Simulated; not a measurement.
# Simulated STM of Pt(111)-(2x2)-S, hcp site

Wanted: filled- and empty-state images of Pt(111)-(2x2)-S, hcp site.

Program: an electronic-structure code. Level of theory: plane-wave DFT, PBE, built-in PAW, in the first sound run; inputs show where later runs differ. Results are calculated unless marked as measured.

Most raw output is cut from this account.

### 1. Set-up

The cell holds 17 atoms: 16 Pt and 1 S. Cell: a = 5.544 Å, b = 5.544 Å, c = 25.655 Å, α = 90.0°, β = 90.0°, γ = 60.0°. Vacuum lies along c.

### 2. Relaxation

The structure is relaxed first, because levels and dipoles at a surface follow the positions of the outer atoms.

The input, input.yaml:

```yaml
crystal:
  lattice:
    - [5.5437171645, 0.0, 0.0]
    - [2.7718585823, 4.8009998959, 0.0]
    - [0.0, 0.0, 25.6549427156]
  atoms:
    - { symbol: Pt, position: [0.0, 0.0, 0.3313201707] }
    - { symbol: Pt, position: [0.0, 0.5, 0.3313201707] }
    - { symbol: Pt, position: [0.5, 0.0, 0.3313201707] }
    - { symbol: Pt, position: [0.5, 0.5, 0.3313201707] }
    - { symbol: Pt, position: [0.16666667, 0.16666667, 0.4195375984] }
    - { symbol: Pt, position: [0.16666667, 0.66666667, 0.4195375984] }
    - { symbol: Pt, position: [0.66666667, 0.16666667, 0.4195375984] }
    - { symbol: Pt, position: [0.66666667, 0.66666667, 0.4195375984] }
    - { symbol: Pt, position: [0.33333333, 0.33333333, 0.5077550262] }
    - { symbol: Pt, position: [0.33333333, 0.83333333, 0.5077550262] }
    - { symbol: Pt, position: [0.83333333, 0.33333333, 0.5077550262] }
    - { symbol: Pt, position: [0.83333333, 0.83333333, 0.5077550262] }
    - { symbol: Pt, position: [0.0, 0.0, 0.5959724539] }
    - { symbol: Pt, position: [0.0, 0.5, 0.5959724539] }
    - { symbol: Pt, position: [0.5, 0.0, 0.5959724539] }
    - { symbol: Pt, position: [0.5, 0.5, 0.5959724539] }
    - { symbol: S, position: [0.3333333333, 0.3333333333, 0.6686798293] }
kpoints:
  mp_grid: { grid: [6, 6, 1] }
hamiltonian:
  xc: pbe
scf:
  occupations: { method: fermi_dirac, width: 0.1 }
  convergence: { dr2_threshold: 1.0e-08 }
efield:
  axis: 3
  dipole_correction: true
  ramp_position: 0.97
  ramp_width: 0.06
relax:
  f_tol: 0.015
  max_steps: 90
  constraints: [{ sites: [0, 1, 2, 3, 4, 5, 6, 7] }]
output:
  write_potential: true
  write_density: true
  volumetric_format: npy
```

On the command line:

```bash
> dft run input.yaml --threads 4 --pin off --max-ram 12288MiB --backend cpu --events-out ev --progress --plain --runs-dir out
```

The job ended after 2.1 min (4 threads of Arm Neoverse V2, shared host; peak memory 2.6 GiB).

Step by step:

| step | energy less that of the first step (eV) | largest force component (eV/Å) |
| --- | --- | --- |
| 1 | 0.0000 | 2.1982 |
| 2 | -0.4601 | 1.1095 |
| 3 | -0.5101 | 0.7015 |
| 4 | -0.5235 | 0.0993 |
| 5 | -0.5278 | 0.0148 |

Forces are held to the 6 operations that the run works with; a distortion that breaks them can't arise in this run.

The atoms that moved most (Å):

| atom | dx | dy | dz | length |
| --- | --- | --- | --- | --- |
| Pt14 | -0.029 | 0.017 | 0.201 | 0.203 |
| Pt15 | 0.000 | -0.034 | 0.201 | 0.203 |
| Pt16 | 0.029 | 0.017 | 0.201 | 0.203 |
| S17 | 0.000 | 0.000 | -0.080 | 0.080 |
| Pt13 | 0.000 | 0.000 | 0.074 | 0.074 |
| Pt10 | 0.012 | -0.007 | 0.069 | 0.070 |
| Pt11 | 0.000 | 0.014 | 0.069 | 0.070 |
| Pt12 | -0.012 | -0.007 | 0.069 | 0.070 |

The relaxed structure:

```cif
data_structure
_symmetry_space_group_name_H-M 'P 1'
_symmetry_Int_Tables_number 1
_cell_length_a 5.5437
_cell_length_b 5.5437
_cell_length_c 25.6549
_cell_angle_alpha 90.000
_cell_angle_beta 90.000
_cell_angle_gamma 60.000
_cell_volume 682.82
loop_
_atom_site_label
_atom_site_type_symbol
_atom_site_fract_x
_atom_site_fract_y
_atom_site_fract_z
_atom_site_occupancy
Pt1 Pt 0.00000 0.00000 0.33132 1
Pt2 Pt 0.00000 0.50000 0.33132 1
Pt3 Pt 0.50000 0.00000 0.33132 1
Pt4 Pt 0.50000 0.50000 0.33132 1
Pt5 Pt 0.16667 0.16667 0.41954 1
Pt6 Pt 0.16667 0.66667 0.41954 1
Pt7 Pt 0.66667 0.16667 0.41954 1
Pt8 Pt 0.66667 0.66667 0.41954 1
Pt9 Pt 0.33333 0.33333 0.50894 1
Pt10 Pt 0.33629 0.83186 0.51043 1
Pt11 Pt 0.83186 0.33629 0.51043 1
Pt12 Pt 0.83186 0.83186 0.51043 1
Pt13 Pt 0.00000 0.00000 0.59885 1
Pt14 Pt 0.99294 0.50353 0.60379 1
Pt15 Pt 0.50353 0.99294 0.60379 1
Pt16 Pt 0.50353 0.50353 0.60379 1
S17 S 0.33333 0.33333 0.66556 1
```

This step gave:

```yaml
energy_at_zero_smearing: -201267.1967 eV
work_function_upper_face: 4.989 eV
work_function_lower_face: 5.683 eV
dipole_along_the_normal: 0.1020 e·Å
step_between_the_vacuum_levels: -0.6933 eV
```

The relaxation took 5 steps and lowered the energy by 0.53 eV; the largest force on the free atoms ends at 0.015 eV/Å.

The work function of the upper face is 4.99 eV.

### 3. Band densities for the images

This step: plane-wave DFT, PBE, built-in PAW; Tersoff-Hamann images.

In the Tersoff-Hamann model the current follows the density of the states between the Fermi level and the bias, at the tip's place. That density is a faint tail, so the mesh is dense, empty bands are added and converged tightly, and narrow windows give the spectrum.

The input, input.yaml:

```yaml
crystal:
  lattice:
    - [5.5437171645, 0.0, 0.0]
    - [2.7718585823, 4.8009998959, 0.0]
    - [0.0, 0.0, 25.6549427156]
  atoms:
    - { symbol: Pt, position: [0.0, 0.0, 0.3313201707] }
    - { symbol: Pt, position: [0.0, 0.5, 0.3313201707] }
    - { symbol: Pt, position: [0.5, 0.0, 0.3313201707] }
    - { symbol: Pt, position: [0.5, 0.5, 0.3313201707] }
    - { symbol: Pt, position: [0.1666666667, 0.1666666667, 0.4195375984] }
    - { symbol: Pt, position: [0.1666666667, 0.6666666667, 0.4195375984] }
    - { symbol: Pt, position: [0.6666666667, 0.1666666667, 0.4195375984] }
    - { symbol: Pt, position: [0.6666666667, 0.6666666667, 0.4195375984] }
    - { symbol: Pt, position: [0.3333333333, 0.3333333333, 0.5089392465] }
    - { symbol: Pt, position: [0.3362870194, 0.8318564903, 0.5104331353] }
    - { symbol: Pt, position: [0.8318564903, 0.3362870194, 0.5104331353] }
    - { symbol: Pt, position: [0.8318564903, 0.8318564903, 0.5104331353] }
    - { symbol: Pt, position: [0.0, 0.0, 0.5988514357] }
    - { symbol: Pt, position: [-0.0070612246, 0.5035306123, 0.6037900401] }
    - { symbol: Pt, position: [0.5035306123, -0.0070612246, 0.6037900401] }
    - { symbol: Pt, position: [0.5035306123, 0.5035306123, 0.6037900401] }
    - { symbol: S, position: [0.3333333333, 0.3333333333, 0.6655586489] }
kpoints:
  mp_grid: { grid: [12, 12, 1] }
hamiltonian:
  xc: pbe
scf:
  occupations: { method: fermi_dirac, width: 0.05 }
  convergence: { dr2_threshold: 1.0e-09 }
  n_extra_bands: 33
efield:
  axis: 3
  dipole_correction: true
  ramp_position: 0.97
  ramp_width: 0.06
output:
  band_densities:
    - { e_range: [-0.2, 0] }
    - { e_range: [-0.7, 0] }
    - { e_range: [-1.5, 0] }
    - { e_range: [0, 0.2] }
    - { e_range: [0, 0.7] }
    - { e_range: [0, 1.5] }
    - { e_range: [-2.0, -1.8] }
    - { e_range: [-1.8, -1.6] }
    - { e_range: [-1.6, -1.4] }
    - { e_range: [-1.4, -1.2] }
    - { e_range: [-1.2, -1.0] }
    - { e_range: [-1.0, -0.8] }
    - { e_range: [-0.8, -0.6] }
    - { e_range: [-0.6, -0.4] }
    - { e_range: [-0.4, -0.2] }
    - { e_range: [0.2, 0.4] }
    - { e_range: [0.4, 0.6] }
    - { e_range: [0.6, 0.8] }
    - { e_range: [0.8, 1.0] }
    - { e_range: [1.0, 1.2] }
    - { e_range: [1.2, 1.4] }
    - { e_range: [1.4, 1.6] }
    - { e_range: [1.6, 1.8] }
    - { e_range: [1.8, 2.0] }
  band_residual_tolerance: 0.0001
  dos: { projected: true, e_range: [-5, 4] }
  write_potential: true
  write_density: true
  volumetric_format: npy
```

Wall time 1.9 min (4 threads); peak memory 3.9 GiB; 7.6 min of CPU time.

This step gave:

```
energy at zero smearing        : -201267.1397 eV
work function, upper face      : 4.971 eV
work function, lower face      : 5.689 eV
dipole along the normal        : 0.1056 e·Å
decay constant at -0.2 V       : 1.348 Å⁻¹
decay constant at -0.7 V       : 1.345 Å⁻¹
decay constant at -1.5 V       : 1.381 Å⁻¹
decay constant at +0.2 V       : 1.264 Å⁻¹
decay constant at +0.7 V       : 1.231 Å⁻¹
decay constant at +1.5 V       : 1.182 Å⁻¹
step between the vacuum levels : -0.7181 eV
```

Tip height over the top atom over a1 and a2. Constant current at the density 5.536e-06 e/Å^3, sample bias +1.5 V.

Values in Å, 12 rows by 16 columns, each cell a mean:
```
3.64 3.64 3.67 3.72 3.78 3.84 3.89 3.92 3.94 3.94 3.92 3.89 3.83 3.77 3.71 3.67
3.74 3.74 3.74 3.75 3.75 3.76 3.78 3.79 3.80 3.80 3.80 3.79 3.77 3.75 3.74 3.74
3.86 3.88 3.88 3.87 3.84 3.81 3.77 3.74 3.70 3.69 3.68 3.69 3.72 3.75 3.79 3.82
3.98 4.02 4.04 4.04 4.01 3.97 3.91 3.83 3.74 3.67 3.63 3.63 3.68 3.75 3.83 3.91
4.04 4.10 4.14 4.15 4.14 4.11 4.05 3.98 3.87 3.77 3.69 3.64 3.67 3.75 3.85 3.95
4.08 4.15 4.20 4.23 4.24 4.22 4.18 4.12 4.01 3.91 3.80 3.72 3.69 3.75 3.85 3.96
4.06 4.16 4.22 4.27 4.30 4.30 4.27 4.23 4.14 4.05 3.94 3.83 3.75 3.75 3.83 3.94
4.01 4.12 4.20 4.26 4.31 4.32 4.31 4.28 4.21 4.13 4.03 3.92 3.80 3.76 3.79 3.88
3.93 4.04 4.14 4.22 4.28 4.31 4.31 4.30 4.25 4.18 4.09 3.99 3.86 3.77 3.75 3.81
3.80 3.91 4.02 4.11 4.20 4.24 4.26 4.27 4.24 4.19 4.11 4.02 3.89 3.79 3.71 3.71
3.69 3.78 3.88 3.98 4.08 4.14 4.18 4.19 4.18 4.15 4.09 4.01 3.90 3.79 3.70 3.65
3.61 3.66 3.74 3.84 3.94 4.01 4.06 4.08 4.09 4.07 4.03 3.97 3.88 3.79 3.70 3.63
```
Columns: a1 from 0 to 0.95; rows upwards: a2 from 0 to 0.95.

Tip height over the top atom over a1 and a2. Constant current at the density 2.159e-07 e/Å^3, sample bias -0.2 V.

Values in Å, 12 rows by 16 columns, each cell a mean:
```
3.81 3.81 3.81 3.82 3.84 3.87 3.89 3.92 3.93 3.93 3.91 3.89 3.86 3.84 3.82 3.81
3.85 3.85 3.85 3.84 3.83 3.82 3.81 3.81 3.81 3.81 3.81 3.81 3.80 3.81 3.82 3.83
3.90 3.92 3.93 3.91 3.88 3.85 3.81 3.77 3.74 3.73 3.72 3.73 3.75 3.78 3.82 3.86
3.97 4.01 4.03 4.03 4.01 3.96 3.91 3.84 3.77 3.72 3.69 3.69 3.72 3.78 3.84 3.91
4.02 4.08 4.11 4.13 4.12 4.08 4.03 3.96 3.87 3.79 3.73 3.70 3.72 3.77 3.85 3.93
4.05 4.12 4.17 4.20 4.20 4.19 4.14 4.08 3.99 3.90 3.81 3.75 3.73 3.78 3.85 3.94
4.04 4.12 4.19 4.23 4.26 4.26 4.23 4.19 4.11 4.02 3.93 3.84 3.78 3.79 3.84 3.93
4.00 4.09 4.17 4.23 4.27 4.28 4.27 4.24 4.18 4.10 4.01 3.92 3.83 3.80 3.83 3.89
3.94 4.03 4.11 4.18 4.24 4.27 4.27 4.26 4.21 4.15 4.07 3.99 3.89 3.83 3.82 3.86
3.87 3.94 4.02 4.10 4.17 4.21 4.23 4.23 4.20 4.16 4.09 4.02 3.93 3.86 3.82 3.82
3.83 3.87 3.93 3.99 4.06 4.11 4.14 4.16 4.15 4.12 4.07 4.01 3.93 3.87 3.83 3.81
3.80 3.82 3.85 3.89 3.95 4.00 4.03 4.05 4.06 4.04 4.01 3.97 3.91 3.87 3.83 3.81
```
Columns: a1 from 0 to 0.95; rows upwards: a2 from 0 to 0.95.

Tip height over the top atom over a1 and a2. Constant current at the density 3.867e-05 e/Å^3, sample bias -0.7 V.

Ten even steps from '0' (1.70 Å) to '9' (2.96 Å):
```
33333334445544433333
33333222333333322233
33333222122222212223
34443322111111111223
44554432110000001123
45565544321000001234
56677665432100001234
66777776643210001234
67788887765321001235
67889998876532101235
67889999887643211234
67889999988764311134
56789999998765422224
46789999999876432223
45678999999876543223
34577899999877543333
34567788888877654333
33455677888776554333
33344566777766544333
33333445666665443333
```
Columns: a1 from 0 to 0.95; rows upwards: a2 from 0 to 0.95.

Tip height over the top atom over a1 and a2. Constant current at the density 8.636e-05 e/Å^3, sample bias -1.5 V.

Ten even steps from '_' (1.76 Å) to '@' (2.98 Å):
```
::::::....::::--============--::::....::
::::::........::::::------::::::........
::::::::..............::::..............
::------::::....________..________....::
----====----::::..________________..::::
====++++++====--::..______________..::--
++++********++++==::..____________..::==
++**##########**++==--::..______..::--==
++**##%%%%%%%%##**++==--::________::--==
**##%%%%%%@@%%%%%%##**==--..______..--==
++##%%%%@@@@@@@@%%%%##++==::..____..::==
++**%%%%@@@@@@@@@@%%%%**++==::..__..::==
++**##%%@@@@@@@@@@@@%%##**++--::....::--
==++##%%%%@@@@@@@@@@%%%%##++==::......::
--==**##%%@@@@@@@@@@@@%%##**==--::....::
::--++**##%%%%@@@@@@%%%%##**++--::......
::--==++**##%%%%%%%%%%%%##**++==--::....
::::--==++**####%%%%%%####**++==--::::::
::::::----==++****####****++==----::::::
::::::::::--==++++++**++++++==--::::::::
```
Columns: a1 from 0 to 0.95; rows upwards: a2 from 0 to 0.95.

Density over a1 and a2. Constant height 4 Å over the top atom, sample bias +1.5 V.

Ten even steps from '_' (0.25 × 1e-5 e/Å³) to '@' (1.27 × 1e-5 e/Å³):
```
__________......::::::::::::......______
______________..................________
__________________............__________
............__________________________..
....::::........____________________....
::::------::::......______________......
::--========--::::....____________....::
--====++++++====--::....__________....::
--==++********++==--::....________....::
--++**####%%####**++--::....______....::
--++**##%%%%%%%%##**++--::....____....::
--==**##%%@@@@@@%%##**==--::..______..::
::==++##%%@@@@@@@@%%##++==::....____....
::--==**##%%@@@@@@%%##**==--::..______..
..::==++**%%%%@@@@%%%%**++==::....____..
....--==++**##%%%%%%##**++==--....______
__..::--==++**########**++==--::..______
____..::--====++******++====--::..______
______....::--====++++====--::....______
________....::::----------::::....______
```
Columns: a1 from 0 to 0.95; rows upwards: a2 from 0 to 0.95.

Local density of states 4 A over the top atom against energy, zero at the Fermi level; values in e/(Å³ eV):

| energy (eV) | mean over the cell | over S (atom 17) | over Pt (atom 13) |
| --- | --- | --- | --- |
| -1.90 | 7.0e-7 | 2.0e-6 | 3.1e-7 |
| -1.70 | 4.4e-7 | 1.4e-6 | 1.3e-7 |
| -1.50 | 6.9e-7 | 1.8e-6 | 2.4e-7 |
| -1.30 | 9.2e-7 | 3.1e-6 | 2.7e-7 |
| -1.10 | 7.4e-7 | 2.4e-6 | 2.3e-7 |
| -0.90 | 1.0e-6 | 3.1e-6 | 2.9e-7 |
| -0.70 | 6.3e-7 | 1.6e-6 | 4.5e-7 |
| -0.50 | 1.3e-6 | 3.9e-6 | 6.9e-7 |
| -0.30 | 5.2e-7 | 1.3e-6 | 2.8e-7 |
| -0.10 | 1.1e-6 | 2.5e-6 | 6.5e-7 |
| 0.10 | 2.3e-6 | 4.6e-6 | 1.5e-6 |
| 0.30 | 3.2e-6 | 5.9e-6 | 2.3e-6 |
| 0.50 | 3.7e-6 | 7.2e-6 | 1.8e-6 |
| 0.70 | 4.8e-6 | 1.3e-5 | 1.8e-6 |
| 0.90 | 1.1e-6 | 2.4e-6 | 5.5e-7 |
| 1.10 | 3.6e-6 | 8.9e-6 | 1.6e-6 |
| 1.30 | 2.8e-6 | 5.8e-6 | 9.8e-7 |
| 1.50 | 1.1e-5 | 2.9e-5 | 2.9e-6 |
| 1.70 | 5.1e-6 | 8.5e-6 | 3.2e-6 |
| 1.90 | 5.7e-6 | 1.2e-5 | 2.9e-6 |

States from -0.7 to 0 eV. The planar mean of the window's density by height over the top atom:

| height over the top atom (Å) | planar mean of the window's density (e/Å³) |
| --- | --- |
| 1.50 | 5.8e-4 |
| 1.75 | 3.0e-4 |
| 2.00 | 1.5e-4 |
| 2.25 | 7.6e-5 |
| 2.50 | 3.9e-5 |
| 2.75 | 2.0e-5 |
| 3.00 | 9.9e-6 |
| 3.25 | 5.0e-6 |
| 3.50 | 2.6e-6 |
| 3.75 | 1.3e-6 |
| 4.00 | 6.6e-7 |
| 4.25 | 3.4e-7 |
| 4.50 | 1.7e-7 |
| 4.75 | 8.9e-8 |
| 5.00 | 4.6e-8 |
| 5.25 | 2.4e-8 |
| 5.50 | 1.2e-8 |
| 5.75 | 6.5e-9 |
| 6.00 | 3.4e-9 |
| 6.25 | 1.8e-9 |
| 6.50 | 9.3e-10 |
| 6.75 | 4.9e-10 |
| 7.00 | 2.6e-10 |

Projected DOS per atom over height of the atomic layer and energy from the Fermi level. Layers: Pt4 Pt4 Pt4 Pt4 S from below.

Ten even steps from '0' (0.15 states/eV) to '9' (2.35 states/eV), each cell a mean:
```
00000
00000
00000
00000
00000
00000
00000
00001
11123
68642
87640
64540
74560
64560
63551
64471
85561
97770
77670
46761
34542
44563
```
Columns: height of the atomic layer (Å) from 8.5 to 17.1 (not evenly spaced); rows upwards: energy from the Fermi level (eV) from -4.97 to 3.92.

Band density in the ca plane at fractional y = 0.333, with atoms of Pt and S within 0.2 Å of it.

Ten steps, logarithmic in the rise over the least value, from '0' (0.00 Å⁻³) to '9' (0.21 Å⁻³), each cell a mean:
```
44321234432578864223432100000000000000000000
22110112214799986212211000000000000000000000
11100011114799996301111000000000000000000000
33210233323688875212321100000000000000000000
55431456542367653124542100000000000000000000
66642577642123321135653111000000000000000000
66642577642123321136653222100000000000000000
55531355532467653124432233210000000000000000
33310123324788875212212344321000000000000000
11110011115899997300112213421000000000000000
22210122225899986301112334421000000000000000
44321345433578764123322344320000000000000000
66532576642245432135542233210000000000000000
67642687642122211136653111100000000000000000
66532466642245532135653110000000000000000000
```
Columns run along c (16.0 Å, from fractional 0.32 to 0.95 of the cell), rows up along a (5.5 Å). Atoms in or near the plane, at fractional coordinates: Pt at (0.51, 0.33), Pt at (0.51, 0.83), S at (0.67, 0.33).

Band density in the ca plane at fractional y = 0.333, with atoms of Pt and S within 0.2 Å of it.

Ten steps, logarithmic in the rise over the least value, from '0' (0.00 Å⁻³) to '9' (0.48 Å⁻³), each cell a mean:
```
44421345432578875224432110000000000000000000
22210122214799986312221100000000000000000000
22110112114799996311111100000000000000000000
33321234323688885213322100000000000000000000
56532466642467753235543110000000000000000000
77642677752134331246664211000000000000000000
77642577752234331246763222110000000000000000
56532456542467753135542344321000000000000000
33321233324799985223322444421000000000000000
22210111115899996311112314431000000000000000
22211122214899986212212334431000000000000000
45421355533688874224432344321000000000000000
66642577642355542145653233210000000000000000
77642687752123321246764211100000000000000000
67642577652245542235653210000000000000000000
```
Columns run along c (16.0 Å, from fractional 0.32 to 0.95 of the cell), rows up along a (5.5 Å). Atoms in or near the plane, at fractional coordinates: Pt at (0.51, 0.33), Pt at (0.51, 0.83), S at (0.67, 0.33).

Band density in the ca plane at fractional y = 0.333, with atoms of Pt and S within 0.2 Å of it.

Ten steps, logarithmic in the rise over the least value, from '0' (0.00 Å⁻³) to '9' (0.79 Å⁻³), each cell a mean:
```
55532355433688875234443210000000000000000000
33321233224799996322322110000000000000000000
32211122214799996312222110000000000000000000
44422344323799985323333210000000000000000000
66543466643577764245554311000000000000000000
77653577753244432356765321100000000000000000
77653577753244432356764332210000000000000000
66542466543577763245553344321000000000000000
44421244324799985223323445532000000000000000
33211122114899986211112315542000000000000000
33321233224799985212223435542000000000000000
55432455533688874234433445431000000000000000
77643577653456642256654333311000000000000000
87753578753233331357764322100000000000000000
77643567653356553256665321000000000000000000
```
Columns run along c (16.0 Å, from fractional 0.32 to 0.95 of the cell), rows up along a (5.5 Å). Atoms in or near the plane, at fractional coordinates: Pt at (0.51, 0.33), Pt at (0.51, 0.83), S at (0.67, 0.33).

By hand: a state at energy E under a flat barrier decays with κ = 0.512 √(barrier in eV) Å⁻¹. For the window at +0.2 V the mean barrier is 4.97 − (+0.10) = 4.87 eV, so κ = 1.13 Å⁻¹ for states at the zone centre; the fit gives 1.26 Å⁻¹. It is larger, as for states with momentum along the surface, which decay faster.

Over the biases and setpoints the corrugation runs from 0.61 to 1.4 Å.

(Part 1 of 2 ends here.)

[Logs are printed without paths, hosts, clocks, repeated set-up lines and the standing remarks that a program may print on its own settings, such as how far it seeks lower states.]

[Hosts, paths, dates, database ids (printed as entryN), source tags and the programs' standing remarks are cut or masked in the printed files.]
